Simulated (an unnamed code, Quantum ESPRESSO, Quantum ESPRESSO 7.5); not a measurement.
## Evanescent states of NaF, rock salt type, lattice constant set to 4.767 Å

How good a tunnel barrier is NaF, rock salt type, lattice constant set to 4.767 Å?

Main program and level: Quantum ESPRESSO 7.5; plane-wave DFT, LDA, GBRV ultrasoft pseudopotentials (cross-check by the unnamed code with PAW datasets).

The structure was built from a prototype and need not be the compound's stable phase.

## (1) Set-up

The structure is cubic, space group Fm-3m (No. 225). The conventional cell has a = 4.767 Å, b = 4.767 Å, c = 4.767 Å, α = 90.00°, β = 90.00°, γ = 90.00°. Nearest to Na lie 6 F at 2.38 Å. Nearest to F lie 6 Na at 2.38 Å. Farther neighbours and most contacts between anions are not listed.

## (2) Ground state

pwcond needs a cell whose third axis lies along the current and stands perpendicular to the other two.

Input file scf.in:

```
&control
  prefix = 'scf'
  outdir = './out'
  pseudo_dir = './pseudo'
  calculation = 'scf'
  tprnfor = .true.
/
&system
  ibrav = 0
  nat = 4
  ntyp = 2
  ecutwfc = 40
  ecutrho = 200
  occupations = 'fixed'
  nbnd = 20
/
&electrons
  conv_thr = 1e-09
  mixing_beta = 0.6
  electron_maxstep = 120
/
ATOMIC_SPECIES
  Na  22.9898  na_lda_v1.5.uspp.F.UPF
  F   18.9984  f_lda_v1.4.uspp.F.UPF
CELL_PARAMETERS angstrom
  3.37077802591627 0.00000000000000 0.00000000000000
  0.00000000000000 3.37077802591627 0.00000000000000
  0.00000000000000 0.00000000000000 4.76700000000000
ATOMIC_POSITIONS crystal
  Na  0.000000000000 0.000000000000 0.000000000000
  F   0.500000000000 0.500000000000 0.000000000000
  Na  0.500000000000 0.500000000000 0.500000000000
  F   0.000000000000 0.000000000000 0.500000000000
K_POINTS automatic
  8 8 6 0 0 0
```

Command:

```bash
> OMP_NUM_THREADS=1 mpirun -n 2 pw.x -nk 2 -in scf.in > scf.out
```

What it wrote:

```text
Program PWSCF v.7.5 starts
[citation notice left out]

     Parallel version (MPI & OpenMP), running on       2 processor cores
     Number of MPI processes:                 2
     Threads/MPI process:                     1

     MPI processes distributed on     1 nodes
[...]
Current dimensions of program PWSCF are:
     Max number of different atomic species (ntypx) = 10
     Max number of k-points (npk) =  40000
     Max angular momentum in pseudopotentials (lmaxx) =  4
     Found identity + ( -0.5000 -0.5000 -0.5000) symmetry
     This is a supercell, fractional translations are disabled
     Message from routine setup:
     using ibrav=0 with symmetry is DISCOURAGED, use correct ibrav instead

     K-points division:     npool     =       2
     Subspace diagonalization in iterative solution of the eigenvalue problem:
     a serial algorithm will be used

     G-vector sticks info
     --------------------
     sticks:   dense  smooth     PW     G-vecs:    dense   smooth      PW
     Sum         657     517    161                17545    12449    2173

     Using Slab Decomposition

     bravais-lattice index     =            0
     lattice parameter (alat)  =       6.3698  a.u.
     unit-cell volume          =     365.5124 (a.u.)^3
     number of atoms/cell      =            4
     number of atomic types    =            2
     number of electrons       =        32.00
     number of Kohn-Sham states=           20
     kinetic-energy cutoff     =      40.0000  Ry
     charge density cutoff     =     200.0000  Ry
     scf convergence threshold =      1.0E-09
     mixing beta               =       0.6000
     number of iterations used =            8  plain     mixing
     Exchange-correlation=  SLA  PZ   NOGX NOGC
                           (   1   1   0   0   0   0   0)

     celldm(1)=   6.369847  celldm(2)=   0.000000  celldm(3)=   0.000000
     celldm(4)=   0.000000  celldm(5)=   0.000000  celldm(6)=   0.000000

     crystal axes: (cart. coord. in units of alat)
               a(1) = (   1.000000   0.000000   0.000000 )
               a(2) = (   0.000000   1.000000   0.000000 )
               a(3) = (   0.000000   0.000000   1.414214 )

     reciprocal axes: (cart. coord. in units 2 pi/alat)
               b(1) = (  1.000000  0.000000  0.000000 )
               b(2) = (  0.000000  1.000000  0.000000 )
               b(3) = (  0.000000  0.000000  0.707107 )

     PseudoPot. # 1 for Na read from file:
     ./pseudo/na_lda_v1.5.uspp.F.UPF
     Pseudo is Ultrasoft, Zval =  9.0
     Generated by new atomic code, or converted to UPF format
     Using radial grid of  819 points,  5 beta functions with:
                l(1) =   0
                l(2) =   0
                l(3) =   1
                l(4) =   1
                l(5) =   2
     Q(r) pseudized with  8 coefficients,  rinner =    1.250   1.250   1.250
                                                       1.250   1.250

     PseudoPot. # 2 for F  read from file:
     ./pseudo/f_lda_v1.4.uspp.F.UPF
     Pseudo is Ultrasoft, Zval =  7.0
     Generated by new atomic code, or converted to UPF format
     Using radial grid of  799 points,  4 beta functions with:
                l(1) =   0
                l(2) =   0
                l(3) =   1
                l(4) =   1
     Q(r) pseudized with  8 coefficients,  rinner =    0.950   0.950   0.950

     atomic species   valence    mass     pseudopotential
     Na                9.00    22.98980     Na( 1.00)
     F                 7.00    18.99840     F ( 1.00)

     16 Sym. Ops., with inversion, found

   Cartesian axes

     site n.     atom                  positions (alat units)
         1        Na     tau(   1) = (   0.0000000   0.0000000   0.0000000  )
         2        F      tau(   2) = (   0.5000000   0.5000000   0.0000000  )
         3        Na     tau(   3) = (   0.5000000   0.5000000   0.7071068  )
         4        F      tau(   4) = (   0.0000000   0.0000000   0.7071068  )

     number of k points=    60
                       cart. coord. in units 2pi/alat
        k(    1) = (   0.0000000   0.0000000   0.0000000), wk =   0.0052083
        k(    2) = (   0.0000000   0.0000000   0.1178511), wk =   0.0104167
        k(    3) = (   0.0000000   0.0000000   0.2357023), wk =   0.0104167
        k(    4) = (   0.0000000   0.0000000  -0.3535534), wk =   0.0052083
        k(    5) = (   0.0000000   0.1250000   0.0000000), wk =   0.0208333
        k(    6) = (   0.0000000   0.1250000   0.1178511), wk =   0.0416667
        k(    7) = (   0.0000000   0.1250000   0.2357023), wk =   0.0416667
        k(    8) = (   0.0000000   0.1250000  -0.3535534), wk =   0.0208333
        k(    9) = (   0.0000000   0.2500000   0.0000000), wk =   0.0208333
        k(   10) = (   0.0000000   0.2500000   0.1178511), wk =   0.0416667
[...]
k(   60) = (  -0.5000000  -0.5000000  -0.3535534), wk =   0.0052083

     Dense  grid:    17545 G-vectors     FFT dimensions: (  30,  30,  45)

     Smooth grid:    12449 G-vectors     FFT dimensions: (  25,  25,  40)

     Estimated max dynamical RAM per process >      42.83 MB

     Estimated total dynamical RAM >      81.37 MB

     Initial potential from superposition of free atoms

     starting charge      31.9890, renormalised to      32.0000
     Starting wfcs are   18 randomized atomic wfcs +    2 random wfcs

     total cpu time spent up to now is        0.9 secs

     per-process dynamical memory:    31.6 Mb

     Self-consistent Calculation

     iteration #  1     ecut=    40.00 Ry     beta= 0.60
     Davidson diagonalization with overlap
     ethr =  1.00E-02,  avg # of iterations =  4.3

     total cpu time spent up to now is        1.4 secs

     total energy              =    -287.69072188 Ry
     estimated scf accuracy    <       0.40315134 Ry

     iteration #  2     ecut=    40.00 Ry     beta= 0.60
[...]
total energy              =    -287.79531641 Ry
     estimated scf accuracy    <       0.27352262 Ry

     iteration #  3     ecut=    40.00 Ry     beta= 0.60
[...]
total energy              =    -287.84827147 Ry
     estimated scf accuracy    <       0.00381973 Ry

     iteration #  4     ecut=    40.00 Ry     beta= 0.60
[...]
total energy              =    -287.84865845 Ry
     estimated scf accuracy    <       0.00006188 Ry

     iteration #  5     ecut=    40.00 Ry     beta= 0.60
[...]
total energy              =    -287.84866897 Ry
     estimated scf accuracy    <       0.00000502 Ry

     iteration #  6     ecut=    40.00 Ry     beta= 0.60
[...]
total energy              =    -287.84866608 Ry
     estimated scf accuracy    <       0.00000287 Ry

     iteration #  7     ecut=    40.00 Ry     beta= 0.60
[...]
total energy              =    -287.84866650 Ry
     estimated scf accuracy    <          3.1E-09 Ry

     iteration #  8     ecut=    40.00 Ry     beta= 0.60
[...]
total energy              =    -287.84866650 Ry
     estimated scf accuracy    <          1.0E-09 Ry

     iteration #  9     ecut=    40.00 Ry     beta= 0.60
[...]
total energy              =    -287.84866650 Ry
     estimated scf accuracy    <          2.9E-09 Ry

     iteration # 10     ecut=    40.00 Ry     beta= 0.60
[...]
End of self-consistent calculation

          k = 0.0000 0.0000 0.0000 (  1539 PWs)   bands (ev):

   -46.7915 -46.7787 -19.3668 -19.2983 -19.2983 -19.2562 -19.2562 -19.2562
   -18.8666 -18.6555  -1.4287  -0.6045  -0.6045  -0.2220  -0.2220  -0.2220
     5.3009  11.8631  12.2233  12.3472

          k = 0.0000 0.0000 0.1179 (  1566 PWs)   bands (ev):

   -46.7906 -46.7795 -19.4120 -19.3429 -19.2955 -19.2955 -19.2590 -19.2590
   -18.7666 -18.6102  -1.4013  -0.5812  -0.5812  -0.3813  -0.2504  -0.2504
     5.6201  10.4492  12.5282  13.7461

          k = 0.0000 0.0000 0.2357 (  1582 PWs)   bands (ev):

   -46.7882 -46.7818 -19.4872 -19.4612 -19.2877 -19.2877 -19.2666 -19.2666
   -18.6164 -18.5398  -1.2960  -0.7319  -0.5161  -0.5161  -0.3253  -0.3253
     6.4582   8.9710  13.0697  15.1972

          k = 0.0000 0.0000-0.3536 (  1538 PWs)   bands (ev):

   -46.7850 -46.7850 -19.5140 -19.5140 -19.2771 -19.2771 -19.2771 -19.2771
   -18.5315 -18.5315  -1.0712  -1.0712  -0.4229  -0.4229  -0.4229  -0.4229
     7.6180   7.6180  13.9657  13.9657

          k = 0.0000 0.1250 0.0000 (  1555 PWs)   bands (ev):

   -46.7905 -46.7787 -19.3660 -19.3616 -19.3568 -19.2952 -19.2594 -19.2562
   -18.7536 -18.5885  -1.3741  -0.7247  -0.5947  -0.4113  -0.2551  -0.2416
     5.6577  11.8871  12.2469  12.5060

          k = 0.0000 0.1250 0.1179 (  1562 PWs)   bands (ev):

   -46.7897 -46.7795 -19.4469 -19.4204 -19.3156 -19.2925 -19.2588 -19.2577
   -18.6814 -18.5501  -1.3686  -0.6835  -0.5731  -0.5650  -0.2676  -0.2635
     5.9489  10.5975  12.4096  13.8940

[...]
highest occupied, lowest unoccupied level (ev):    -0.2220    5.3009

!    total energy              =    -287.84866650 Ry
     estimated scf accuracy    <          7.1E-12 Ry

     The total energy is the sum of the following terms:
     one-electron contribution =    -181.26688222 Ry
     hartree contribution      =     102.61371506 Ry
     xc contribution           =     -46.38199980 Ry
     ewald contribution        =    -162.81349954 Ry

     convergence has been achieved in  10 iterations

     Forces acting on atoms (cartesian axes, Ry/au):

     atom    1 type  1   force =     0.00000000    0.00000000    0.00000000
     atom    2 type  2   force =     0.00000000    0.00000000    0.00000000
     atom    3 type  1   force =     0.00000000    0.00000000    0.00000000
     atom    4 type  2   force =     0.00000000    0.00000000    0.00000000

     Total force =     0.000000     Total SCF correction =     0.000000

[...]
=------------------------------------------------------------------------------=
   JOB DONE.
=------------------------------------------------------------------------------=
```

Run time: 6.6 s. Hardware: 2 MPI ranks of AMD EPYC 9R14 (Zen 4), shared host; peak memory 0.18 GiB; 13 s of CPU time.

This step gave:

* free energy: -3916.3806 eV
* valence top, on the run's zero: -0.2220 eV
* conduction bottom, on the run's zero: 5.301 eV
* gap by band count: 5.523 eV

The program's own clock; routines nest. Time by routine:

| routine | wall time (s) | calls |
| --- | --- | --- |
| PWSCF | 5.85 | 1 |
| electrons | 4.89 | 1 |
| c_bands | 4.04 | 10 |
| cegterg | 3.62 | 300 |
| h_psi | 2.7 | 1063 |
| fftw | 2.36 | 36394 |
| vloc_psi | 2.3 | 1063 |
| init_run | 0.77 | 1 |
| sum_band | 0.73 | 10 |
| calbec | 0.29 | 1483 |
| hinit0 | 0.27 | 1 |
| wfcinit | 0.25 | 1 |
| cdiaghg | 0.24 | 1033 |
| potinit | 0.22 | 1 |

The run needed 10 iterations to bring the estimated error under 1e-09 Ry.

[end of part 1 of 3]

[Logs are printed without paths, hosts, clocks, repeated set-up lines and the standing remarks that a program may print on its own settings, such as how far it seeks lower states.]

[Hosts, paths, dates, database ids (printed as entryN), source tags and the programs' standing remarks are cut or masked in the printed files.]

[Maps of the electrostatic potential energy from the unnamed code leave out the sawtooth potential of an applied field or a dipole correction, so their vacuum need not be flat; planar profiles and work functions include it.]
